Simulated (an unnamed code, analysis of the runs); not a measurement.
# A homologous series of junctions, from SiH2(OSiH2)1 chain with thiolate ends, between Au (111) faces with adatoms, part 3 of 4

Aim: the decay constant of the conductance with molecular length.

unnamed code; DFT PBE, plane waves, PAW; relaxation of a junction, electrodes held but for their tips (the session's first sound run).

So far, transmission at the energy nearest the Fermi level, one spin: step 3 (transmission between the leads, 56 atoms, molecule siloxane …) 0.00205.

## (5) Relaxing the junction, 60 atoms, molecule siloxane 2, thiolate ends, units 2

This step: DFT PBE, plane waves, PAW; relaxation of a junction, electrodes held but for their tips (unnamed code).

System of this step: SiH2(OSiH2)2 chain with thiolate ends, between Au (111) faces with adatoms. The cell holds 60 atoms: 47 Au, 2 S, 3 Si, 2 O and 6 H. Its edges and angles: a = 8.825 Å, b = 8.825 Å, c = 26.368 Å, α = 90.0°, β = 90.0°, γ = 60.0°. Electrodes: Au (111) 3x3 face with an adatom; the apex atoms were set 12.294 Å apart; the free molecule is S[SiH2]O[SiH2]O[SiH2]S. Regions: lower lead, 28 atoms (28 Au); bridge, 13 atoms (2 S, 3 Si, 2 O and 6 H); upper lead, 19 atoms (19 Au). The structure is stacked along c, and the current runs across the ab planes.

The bridge and the electrodes' tips relax, while 45 atoms stay at the lead's spacing, so that the ends still repeat as a lead.

Contents of input.yaml:

```yaml
crystal:
  lattice:
    - [8.8246926292, 0.0, 0.0]
    - [4.4123463146, 7.6424079975, 0.0]
    - [0.0, 0.0, 26.3680387996]
  atoms:
    - { symbol: Au, position: [0.833333333, 0.833333333, 0.0] }
    - { symbol: Au, position: [0.833333333, 0.166666667, 0.0] }
    - { symbol: Au, position: [0.833333333, 0.5, 0.0] }
    - { symbol: Au, position: [0.166666667, 0.833333333, 0.0] }
    - { symbol: Au, position: [0.166666667, 0.166666667, 0.0] }
    - { symbol: Au, position: [0.166666667, 0.5, 0.0] }
    - { symbol: Au, position: [0.5, 0.833333333, 0.0] }
    - { symbol: Au, position: [0.5, 0.166666667, 0.0] }
    - { symbol: Au, position: [0.5, 0.5, 0.0] }
    - { symbol: Au, position: [0.944444444, 0.944444444, 0.09108668] }
    - { symbol: Au, position: [0.944444444, 0.277777778, 0.09108668] }
    - { symbol: Au, position: [0.944444444, 0.611111111, 0.09108668] }
    - { symbol: Au, position: [0.277777778, 0.944444444, 0.09108668] }
    - { symbol: Au, position: [0.277777778, 0.277777778, 0.09108668] }
    - { symbol: Au, position: [0.277777778, 0.611111111, 0.09108668] }
    - { symbol: Au, position: [0.611111111, 0.944444444, 0.09108668] }
    - { symbol: Au, position: [0.611111111, 0.277777778, 0.09108668] }
    - { symbol: Au, position: [0.611111111, 0.611111111, 0.09108668] }
    - { symbol: Au, position: [0.055555556, 0.055555556, 0.182173361] }
    - { symbol: Au, position: [0.055555556, 0.388888889, 0.182173361] }
    - { symbol: Au, position: [0.055555556, 0.722222222, 0.182173361] }
    - { symbol: Au, position: [0.388888889, 0.055555556, 0.182173361] }
    - { symbol: Au, position: [0.388888889, 0.388888889, 0.182173361] }
    - { symbol: Au, position: [0.388888889, 0.722222222, 0.182173361] }
    - { symbol: Au, position: [0.722222222, 0.055555556, 0.182173361] }
    - { symbol: Au, position: [0.722222222, 0.388888889, 0.182173361] }
    - { symbol: Au, position: [0.722222222, 0.722222222, 0.182173361] }
    - { symbol: Au, position: [0.5, 0.5, 0.266883973] }
    - { symbol: S, position: [0.445461288, 0.435502749, 0.348038618] }
    - { symbol: Si, position: [0.530240725, 0.591465953, 0.387509412] }
    - { symbol: O, position: [0.521830703, 0.564129144, 0.449001885] }
    - { symbol: Si, position: [0.374575076, 0.619474229, 0.494197055] }
    - { symbol: O, position: [0.469710574, 0.566403527, 0.550266108] }
    - { symbol: Si, position: [0.413653561, 0.563030728, 0.609677274] }
    - { symbol: S, position: [0.635779741, 0.492974221, 0.656856481] }
    - { symbol: H, position: [0.414002556, 0.777365093, 0.373586311] }
    - { symbol: H, position: [0.711989928, 0.535116635, 0.371801695] }
    - { symbol: H, position: [0.25302257, 0.810839696, 0.492565457] }
    - { symbol: H, position: [0.27277793, 0.529613619, 0.486489154] }
    - { symbol: H, position: [0.356613376, 0.432387409, 0.616403463] }
    - { symbol: H, position: [0.270837302, 0.738336876, 0.625021643] }
    - { symbol: Au, position: [0.5, 0.5, 0.733116027] }
    - { symbol: Au, position: [0.277777778, 0.277777778, 0.817826639] }
    - { symbol: Au, position: [0.277777778, 0.611111111, 0.817826639] }
    - { symbol: Au, position: [0.277777778, 0.944444444, 0.817826639] }
    - { symbol: Au, position: [0.611111111, 0.277777778, 0.817826639] }
    - { symbol: Au, position: [0.611111111, 0.611111111, 0.817826639] }
    - { symbol: Au, position: [0.611111111, 0.944444444, 0.817826639] }
    - { symbol: Au, position: [0.944444444, 0.277777778, 0.817826639] }
    - { symbol: Au, position: [0.944444444, 0.611111111, 0.817826639] }
    - { symbol: Au, position: [0.944444444, 0.944444444, 0.817826639] }
    - { symbol: Au, position: [0.388888889, 0.388888889, 0.90891332] }
    - { symbol: Au, position: [0.388888889, 0.722222222, 0.90891332] }
    - { symbol: Au, position: [0.388888889, 0.055555556, 0.90891332] }
    - { symbol: Au, position: [0.722222222, 0.388888889, 0.90891332] }
    - { symbol: Au, position: [0.722222222, 0.722222222, 0.90891332] }
    - { symbol: Au, position: [0.722222222, 0.055555556, 0.90891332] }
    - { symbol: Au, position: [0.055555556, 0.388888889, 0.90891332] }
    - { symbol: Au, position: [0.055555556, 0.722222222, 0.90891332] }
    - { symbol: Au, position: [0.055555556, 0.055555556, 0.90891332] }
kpoints:
  mp_grid: { grid: [2, 2, 1] }
scf:
  occupations: { method: fermi_dirac, width: 0.1 }
hamiltonian:
  xc: pbe
relax:
  constraints:
    - { sites: [0, 1, 2, 3, 4, 5, 6, 7, 8, 9, 10, 11, 12, 13, 14, 15, 16, 17, 18, 19, 20, 21, 22, 23, 24, 25, 26, 42, 43, 44, 45, 46, 47, 48, 49, 50, 51, 52, 53, 54, 55, 56, 57, 58, 59] }
  f_tol: 0.05
  max_steps: 35
```

The run is started by

```console
$ dft run input.yaml --threads 16 --pin off --max-ram 61440MiB --backend cuda --events-out ev --progress --plain --runs-dir out
```

Numbers of over 12 decimals in the logs are rounded to 6 here.

Output:

```text
[...]
GPU FFT provider: cuFFT
GPU libraries: cuBLAS 13.8.1, cuFFT 12.4.0, cuSOLVER 12.3.2
[...]
Crystal: 60 atoms, lattice volume = 1778.311 Å³
Basis set: ecut = 420 eV, 34715 PW (Γ), exchange–correlation on 120×120×360 points (8 copies of the dense FFT grid, shifted against one another)
Bands: 561, of which v1, the nominal top of the filled ones, is band 468 counted from 1 (467 counted from 0)
[...]
- { symbol: H, position: [0.191333, 0.825950, 0.489079] }
    - { symbol: H, position: [0.230892, 0.530904, 0.477802] }
    - { symbol: H, position: [0.286599, 0.440202, 0.614582] }
    - { symbol: H, position: [0.206790, 0.745796, 0.627443] }
[...]
- { symbol: Au, position: [0.722222, 0.055555556, 0.908913] }
    - { symbol: Au, position: [0.055556, 0.388889, 0.908913] }
    - { symbol: Au, position: [0.055556, 0.722222, 0.908913] }
    - { symbol: Au, position: [0.055556, 0.055555556, 0.908913] }
[key lines of the parts left out:]
SCF converged after 8 iterations
Free energy (F): -622956.099492 eV
Fermi energy:    6.906782 eV
```

Run time: 12 s. Hardware: 1 × NVIDIA GB200 with 16 threads of Arm Neoverse V2, shared host; peak memory 1.8 GiB.

The steps of the relaxation:

```
step  energy less that of the first step (eV)  largest force component (eV/Å)
   1                                   0.0000                          0.4029
   2                                  -0.0827                          0.4310
   3                                  -0.1155                          0.0961
   4                                  -0.1299                          0.2678
   5                                  -0.1406                          0.1268
   6                                  -0.1434                          0.0898
   7                                  -0.1461                          0.0841
   8                                  -0.1475                          0.0478
   9                                  -0.1475                          0.0478
  10                                  -0.1483                          0.0426
```

The atoms that moved most (Å):

| atom | dx | dy | dz | length |
| --- | --- | --- | --- | --- |
| O33 | -0.601 | 0.127 | -0.012 | 0.615 |
| H37 | 0.070 | -0.190 | 0.572 | 0.607 |
| H40 | -0.583 | 0.060 | -0.048 | 0.588 |
| Si34 | -0.559 | 0.057 | -0.002 | 0.562 |
| H41 | -0.532 | 0.057 | 0.064 | 0.539 |
| S35 | -0.478 | -0.041 | -0.143 | 0.500 |
| H38 | -0.478 | 0.115 | -0.092 | 0.500 |
| Si32 | -0.450 | 0.111 | -0.064 | 0.468 |

The largest force component on a free atom ends at 0.043 eV/Å, under the limit of 0.05. The apex atoms end 12.37 Å apart, and their nearest bridge atoms lie at 2.29 Å (Au–S) and 2.29 Å (Au–S).

## (6) Transmission between the leads, 60 atoms, molecule siloxane 2, thiolate ends, units 2

This step: DFT PBE, plane waves, PAW; transmission of a junction between electrodes (unnamed code).

The transmission is computed for this geometry in the same way.

Edit input.yaml of step 5 so:

```diff
@@ -33,17 +33,17 @@
     - { symbol: Au, position: [0.722222222, 0.722222222, 0.182173361] }
-    - { symbol: Au, position: [0.5, 0.5, 0.266883973] }
-    - { symbol: S, position: [0.445461288, 0.435502749, 0.348038618] }
-    - { symbol: Si, position: [0.530240725, 0.591465953, 0.387509412] }
-    - { symbol: O, position: [0.521830703, 0.564129144, 0.449001885] }
-    - { symbol: Si, position: [0.374575076, 0.619474229, 0.494197055] }
-    - { symbol: O, position: [0.469710574, 0.566403527, 0.550266108] }
-    - { symbol: Si, position: [0.413653561, 0.563030728, 0.609677274] }
-    - { symbol: S, position: [0.635779741, 0.492974221, 0.656856481] }
-    - { symbol: H, position: [0.414002556, 0.777365093, 0.373586311] }
-    - { symbol: H, position: [0.711989928, 0.535116635, 0.371801695] }
-    - { symbol: H, position: [0.25302257, 0.810839696, 0.492565457] }
-    - { symbol: H, position: [0.27277793, 0.529613619, 0.486489154] }
-    - { symbol: H, position: [0.356613376, 0.432387409, 0.616403463] }
-    - { symbol: H, position: [0.270837302, 0.738336876, 0.625021643] }
-    - { symbol: Au, position: [0.5, 0.5, 0.733116027] }
+    - { symbol: Au, position: [0.502390365, 0.501959253, 0.2652979828] }
+    - { symbol: S, position: [0.452039607, 0.4519659644, 0.3471833035] }
+    - { symbol: Si, position: [0.5382129419, 0.5935787679, 0.3943738069] }
+    - { symbol: O, position: [0.4810028859, 0.584308458, 0.4532525874] }
+    - { symbol: Si, position: [0.3162886607, 0.6340273411, 0.4917830054] }
+    - { symbol: O, position: [0.3932824767, 0.5829649554, 0.5498038752] }
+    - { symbol: Si, position: [0.346599522, 0.5704672242, 0.6096034317] }
+    - { symbol: S, position: [0.5842852586, 0.4876741402, 0.651432203] }
+    - { symbol: H, position: [0.4543822572, 0.779741958, 0.3775291124] }
+    - { symbol: H, position: [0.732370517, 0.5101957799, 0.3934858995] }
+    - { symbol: H, position: [0.1913328833, 0.8259501373, 0.4890793301] }
+    - { symbol: H, position: [0.230892107, 0.5309038482, 0.4778022352] }
+    - { symbol: H, position: [0.2865993123, 0.4402023872, 0.614582064] }
+    - { symbol: H, position: [0.2067902158, 0.7457957326, 0.6274427807] }
+    - { symbol: Au, position: [0.5038761212, 0.4981205251, 0.7345291644] }
     - { symbol: Au, position: [0.277777778, 0.277777778, 0.817826639] }
@@ -67,3 +67,3 @@
 kpoints:
-  mp_grid: { grid: [2, 2, 1] }
+  mp_grid: { grid: [4, 4, 1] }
 scf:
@@ -72,6 +72,7 @@
   xc: pbe
-relax:
-  constraints:
-    - { sites: [0, 1, 2, 3, 4, 5, 6, 7, 8, 9, 10, 11, 12, 13, 14, 15, 16, 17, 18, 19, 20, 21, 22, 23, 24, 25, 26, 42, 43, 44, 45, 46, 47, 48, 49, 50, 51, 52, 53, 54, 55, 56, 57, 58, 59] }
-  f_tol: 0.05
-  max_steps: 35
+output:
+  transmission: { leads: [[51, 8]], e_range: [-1.0, 1.0], de: 0.05, kmesh: [4, 4] }
+  dos: { projected: true, e_range: [-5, 4] }
+  write_potential: true
+  write_density: true
+  volumetric_format: npy
```

Output:

```text
[...]
GPU FFT provider: cuFFT
GPU libraries: cuBLAS 13.8.1, cuFFT 12.4.0, cuSOLVER 12.3.2
[...]
Crystal: 60 atoms, lattice volume = 1778.311 Å³
Basis set: ecut = 420 eV, 34715 PW (Γ)
Bands: 561, of which v1, the nominal top of the filled ones, is band 468 counted from 1 (467 counted from 0)
Symmetry: 1 space group operations
[...]
k-points: 10 of 16 (time reversal used)
[...]
k-point 9: bands = [... 464 lower, 6.7630, 6.7960, 6.9415, 7.0119, 7.0607, 7.0730, 7.0880, 7.1778, ... 89 higher]
--- Transmission ---
  basis      : 595 plane waves across, 39 finite elements along
  points     : 10, standing for a mesh of 4 x 4
  on the GPU : 10 of these points
[...]
channels       : 7.437500e0 a spin
[...]
junction   : crystal 0 to crystal 0, 0.50 to 24.47 Å
    transmission   : 4.048031e-5 a spin
[...]
[key lines of the parts left out:]
SCF converged after 11 iterations
Free energy (F): -622957.816650 eV
Fermi energy:    6.823299 eV
```

Wall time 64 s (1 × NVIDIA GB200 with 16 threads); peak memory 17 GiB.

Table of transmission, one spin by energy, zero at the Fermi level:

| energy (eV) | transmission, one spin |
| --- | --- |
| -1.000 | 6.4e-4 |
| -0.950 | 4.7e-4 |
| -0.850 | 2.9e-4 |
| -0.800 | 2.5e-4 |
| -0.700 | 2.1e-4 |
| -0.650 | 2.2e-4 |
| -0.600 | 2.5e-4 |
| -0.500 | 4.3e-4 |
| -0.450 | 6.1e-4 |
| -0.400 | 6.8e-4 |
| -0.300 | 3.1e-4 |
| -0.250 | 1.9e-4 |
| -0.150 | 1.2e-4 |
| -0.100 | 1.1e-4 |
| -0.050 | 5.4e-5 |
| 0.000 | 4.0e-5 |
| 0.050 | 3.4e-5 |
| 0.100 | 3.0e-5 |
| 0.150 | 2.6e-5 |
| 0.250 | 2.1e-5 |
| 0.300 | 2.2e-5 |
| 0.400 | 7.7e-5 |
| 0.450 | 4.6e-5 |
| 0.500 | 1.4e-5 |
| 0.600 | 1.1e-5 |
| 0.650 | 1.1e-5 |
| 0.700 | 1.1e-5 |
| 0.800 | 1.1e-5 |
| 0.850 | 1.2e-5 |
| 0.950 | 1.2e-5 |
| 1.000 | 1.2e-5 |

The transmission at the computed energy nearest the Fermi level is 4.0e-5. This chain holds gauche bonds, so it is not the stretched conformer. The lead's Hamiltonian steps by 37.6 meV, which the program calls too much for a lead.

## (7) Landauer integrals, 60 atoms

This step: Landauer integrals over the computed T(E), interpolated linearly between its energies (analysis of the runs above).

The thermopower is 48.8 μV/K. The Lorenz ratio is 1.20, where the Wiedemann-Franz law gives 1. These values rest on a semilocal level alignment and on the mesh across the current. Moving the level by up to 0.1 eV either way gives 23 to 60 μV/K.

## (8) Relaxing the junction, 64 atoms, molecule siloxane 3, thiolate ends, units 3

This step: DFT PBE, plane waves, PAW; relaxation of a junction, electrodes held but for their tips (unnamed code).

System of this step: SiH2(OSiH2)3 chain with thiolate ends, between Au (111) faces with adatoms. The cell holds 64 atoms: 47 Au, 2 S, 4 Si, 3 O and 8 H. Cell: a = 8.825 Å, b = 8.825 Å, c = 28.667 Å, α = 90.0°, β = 90.0°, γ = 60.0°. Electrodes: Au (111) 3x3 face with an adatom; the apex atoms were set 14.593 Å apart; the free molecule is S[SiH2]O[SiH2]O[SiH2]O[SiH2]S. Regions: lower lead, 28 atoms (28 Au); bridge, 17 atoms (2 S, 4 Si, 3 O and 8 H); upper lead, 19 atoms (19 Au). The structure is stacked along c, and the current runs across the ab planes.

The bridge and the electrodes' tips relax, while 45 atoms stay at the lead's spacing, so that the ends still repeat as a lead.

Contents of input.yaml:

```yaml
crystal:
  lattice:
    - [8.8246926292, 0.0, 0.0]
    - [4.4123463146, 7.6424079975, 0.0]
    - [0.0, 0.0, 28.6669294257]
  atoms:
    - { symbol: Au, position: [0.833333333, 0.833333333, 0.0] }
    - { symbol: Au, position: [0.833333333, 0.166666667, 0.0] }
    - { symbol: Au, position: [0.833333333, 0.5, 0.0] }
    - { symbol: Au, position: [0.166666667, 0.833333333, 0.0] }
    - { symbol: Au, position: [0.166666667, 0.166666667, 0.0] }
    - { symbol: Au, position: [0.166666667, 0.5, 0.0] }
    - { symbol: Au, position: [0.5, 0.833333333, 0.0] }
    - { symbol: Au, position: [0.5, 0.166666667, 0.0] }
    - { symbol: Au, position: [0.5, 0.5, 0.0] }
    - { symbol: Au, position: [0.944444444, 0.944444444, 0.083782155] }
    - { symbol: Au, position: [0.944444444, 0.277777778, 0.083782155] }
    - { symbol: Au, position: [0.944444444, 0.611111111, 0.083782155] }
    - { symbol: Au, position: [0.277777778, 0.944444444, 0.083782155] }
    - { symbol: Au, position: [0.277777778, 0.277777778, 0.083782155] }
    - { symbol: Au, position: [0.277777778, 0.611111111, 0.083782155] }
    - { symbol: Au, position: [0.611111111, 0.944444444, 0.083782155] }
    - { symbol: Au, position: [0.611111111, 0.277777778, 0.083782155] }
    - { symbol: Au, position: [0.611111111, 0.611111111, 0.083782155] }
    - { symbol: Au, position: [0.055555556, 0.055555556, 0.16756431] }
    - { symbol: Au, position: [0.055555556, 0.388888889, 0.16756431] }
    - { symbol: Au, position: [0.055555556, 0.722222222, 0.16756431] }
    - { symbol: Au, position: [0.388888889, 0.055555556, 0.16756431] }
    - { symbol: Au, position: [0.388888889, 0.388888889, 0.16756431] }
    - { symbol: Au, position: [0.388888889, 0.722222222, 0.16756431] }
    - { symbol: Au, position: [0.722222222, 0.055555556, 0.16756431] }
    - { symbol: Au, position: [0.722222222, 0.388888889, 0.16756431] }
    - { symbol: Au, position: [0.722222222, 0.722222222, 0.16756431] }
    - { symbol: Au, position: [0.5, 0.5, 0.245481714] }
    - { symbol: S, position: [0.453896464, 0.459456612, 0.323245484] }
    - { symbol: Si, position: [0.683019856, 0.45311017, 0.349837112] }
    - { symbol: O, position: [0.688848231, 0.426970929, 0.40682826] }
    - { symbol: Si, position: [0.820967025, 0.401164445, 0.450538193] }
    - { symbol: O, position: [0.732162105, 0.396389521, 0.500679259] }
    - { symbol: Si, position: [0.787271807, 0.363248187, 0.556255165] }
    - { symbol: O, position: [0.617092682, 0.402959133, 0.588648216] }
    - { symbol: Si, position: [0.572909722, 0.37999539, 0.643114771] }
    - { symbol: S, position: [0.590541102, 0.569584023, 0.685606537] }
    - { symbol: H, position: [0.676192457, 0.619850318, 0.338016363] }
    - { symbol: H, position: [0.839008776, 0.305365016, 0.327897729] }
    - { symbol: H, position: [0.858173788, 0.547232465, 0.450639278] }
    - { symbol: H, position: [0.988150944, 0.23529549, 0.444129438] }
    - { symbol: H, position: [0.855990417, 0.478604121, 0.570601771] }
    - { symbol: H, position: [0.926623646, 0.178900107, 0.56284472] }
    - { symbol: H, position: [0.699656184, 0.202935333, 0.660587592] }
    - { symbol: H, position: [0.392971051, 0.408788211, 0.646844842] }
    - { symbol: Au, position: [0.5, 0.5, 0.754518286] }
    - { symbol: Au, position: [0.277777778, 0.277777778, 0.83243569] }
    - { symbol: Au, position: [0.277777778, 0.611111111, 0.83243569] }
    - { symbol: Au, position: [0.277777778, 0.944444444, 0.83243569] }
    - { symbol: Au, position: [0.611111111, 0.277777778, 0.83243569] }
    - { symbol: Au, position: [0.611111111, 0.611111111, 0.83243569] }
    - { symbol: Au, position: [0.611111111, 0.944444444, 0.83243569] }
    - { symbol: Au, position: [0.944444444, 0.277777778, 0.83243569] }
    - { symbol: Au, position: [0.944444444, 0.611111111, 0.83243569] }
    - { symbol: Au, position: [0.944444444, 0.944444444, 0.83243569] }
    - { symbol: Au, position: [0.388888889, 0.388888889, 0.916217845] }
    - { symbol: Au, position: [0.388888889, 0.722222222, 0.916217845] }
    - { symbol: Au, position: [0.388888889, 0.055555556, 0.916217845] }
    - { symbol: Au, position: [0.722222222, 0.388888889, 0.916217845] }
    - { symbol: Au, position: [0.722222222, 0.722222222, 0.916217845] }
    - { symbol: Au, position: [0.722222222, 0.055555556, 0.916217845] }
    - { symbol: Au, position: [0.055555556, 0.388888889, 0.916217845] }
    - { symbol: Au, position: [0.055555556, 0.722222222, 0.916217845] }
    - { symbol: Au, position: [0.055555556, 0.055555556, 0.916217845] }
kpoints:
  mp_grid: { grid: [2, 2, 1] }
scf:
  occupations: { method: fermi_dirac, width: 0.1 }
hamiltonian:
  xc: pbe
relax:
  constraints:
    - { sites: [0, 1, 2, 3, 4, 5, 6, 7, 8, 9, 10, 11, 12, 13, 14, 15, 16, 17, 18, 19, 20, 21, 22, 23, 24, 25, 26, 46, 47, 48, 49, 50, 51, 52, 53, 54, 55, 56, 57, 58, 59, 60, 61, 62, 63] }
  f_tol: 0.05
  max_steps: 35
```

Output:

```text
[...]
GPU FFT provider: cuFFT
GPU libraries: cuBLAS 13.8.1, cuFFT 12.4.0, cuSOLVER 12.3.2
[...]
Crystal: 64 atoms, lattice volume = 1933.352 Å³
Basis set: ecut = 420 eV, 37829 PW (Γ), exchange–correlation on 120×120×384 points (8 copies of the dense FFT grid, shifted against one another)
Bands: 569, of which v1, the nominal top of the filled ones, is band 474 counted from 1 (473 counted from 0)
[...]
- { symbol: H, position: [0.805453, 0.497766, 0.574025] }
    - { symbol: H, position: [0.890626, 0.187418, 0.564781] }
    - { symbol: H, position: [0.613666, 0.209509, 0.654630] }
    - { symbol: H, position: [0.318246, 0.433032, 0.630655] }
[...]
- { symbol: Au, position: [0.722222, 0.055556, 0.916217845] }
    - { symbol: Au, position: [0.055556, 0.388889, 0.916217845] }
    - { symbol: Au, position: [0.055556, 0.722222222, 0.916217845] }
    - { symbol: Au, position: [0.055556, 0.055556, 0.916217845] }
[key lines of the parts left out:]
SCF converged after 8 iterations
Free energy (F): -624192.538776 eV
Fermi energy:    6.050008 eV
```

Run time: 12 s. Hardware: 1 × NVIDIA GB200 with 16 threads; peak memory 1.8 GiB; 39 s of CPU time.

Relaxation path:

```csv
step,energy less that of the first step (eV),largest force component (eV/Å)
1,0.0000,0.3335
2,-0.0891,0.4594
3,-0.1224,0.1170
4,-0.1343,0.1637
5,-0.1397,0.0800
6,-0.1418,0.0463
7,-0.1433,0.0702
8,-0.1443,0.0470
9,-0.1449,0.0346
10,-0.1458,0.0475
```

The atoms that moved most (Å):

| atom | dx | dy | dz | length |
| --- | --- | --- | --- | --- |
| H44 | -0.730 | 0.050 | -0.171 | 0.751 |
| H45 | -0.552 | 0.185 | -0.464 | 0.745 |
| Si36 | -0.568 | 0.084 | -0.198 | 0.607 |
| S37 | -0.588 | 0.059 | -0.126 | 0.604 |
| H42 | -0.361 | 0.146 | 0.098 | 0.402 |
| O35 | -0.367 | 0.043 | -0.128 | 0.391 |
| H43 | -0.280 | 0.065 | 0.056 | 0.293 |
| Si34 | -0.276 | 0.071 | 0.013 | 0.285 |

The largest force component on a free atom ends at 0.048 eV/Å, under the limit of 0.05. The apex atoms end 14.68 Å apart, and their nearest bridge atoms lie at 2.29 Å (Au–S) and 2.29 Å (Au–S).

(Part 3 of 4 ends here.)

[Logs are printed without paths, hosts, clocks, repeated set-up lines and the standing remarks that a program may print on its own settings, such as how far it seeks lower states.]

[Hosts, paths, dates, database ids (printed as entryN), source tags and the programs' standing remarks are cut or masked in the printed files.]
